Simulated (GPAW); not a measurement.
Entries from a set of simulations; values are calculated unless marked as measured.

## Work function of 1T-CaCl2 monolayer at several levels

The cell holds 3 atoms: 2 Cl and 1 Ca. Cell: a = 4.140 Å, b = 4.140 Å, c = 20.799 Å, α = 90.0°, β = 90.0°, γ = 120.0°. Vacuum lies along c.

```xyz
3
Lattice="4.1396 0.0000 0.0000 -2.0698 3.5850 0.0000 0.0000 0.0000 20.7988" Properties=species:S:1:pos:R:3
Cl    2.0698    1.1950    9.0000
Ca    0.0000    0.0000   10.3994
Cl    0.0000    2.3900   11.7988
```

* method: GPAW, PAW setups; slab in vacuum (and 2 further levels or steps)
* program: GPAW 26.7.0
* settings of one run: mode pw, cutoff 400 eV, PBE, k mesh (9, 9), fermi-dirac smearing, smearing width 0.05 eV, nbands 160, dipole on, probe 6.8 Å, vac 9 Å
* cost: 9 runs, 9 min in all on 1 thread of Intel Xeon at 2.60GHz (Ice Lake), shared host (the runs of this entry)
* notes: Work functions of a gapped slab move with the place of the Fermi level in the gap; over the runs without a planted fault the highest filled level on the mesh lies 8.08 (revPBE) to 8.54 eV (vdW-DF2) under the upper vacuum level. The layer’s cell and atoms come from the relaxation; spin-orbit coupling and temperature are left out.
* work function, upper and lower face (Fermi level placed in the gap by the smearing): 5.413 and 5.418 eV
* ionisation energy from the upper face (highest filled level on the mesh): 8.16 eV
* electron affinity from the upper face (lowest empty Kohn-Sham level on the mesh): 2.35 eV
* dipole along the normal: 4.6e-4 e Å

With plane waves and PBE the ionisation energy from the upper face is 8.16 eV and the Kohn-Sham electron affinity 2.35 eV. The levels nearest the Fermi level on the mesh lie 5.81 eV apart, so the slab is gapped there: the smearing puts the Fermi level inside the gap, and from either face the ionisation energy is the work function plus 2.7 eV. Both are Kohn-Sham levels on the mesh, and semilocal gaps are too small, so the affinity tends to come out too large and the ionisation energy too small.

[Logs are printed without paths, hosts, clocks, repeated set-up lines and the standing remarks that a program may print on its own settings, such as how far it seeks lower states.]

[Hosts, paths, dates, database ids (printed as entryN), source tags and the programs' standing remarks are cut or masked in the printed files.]
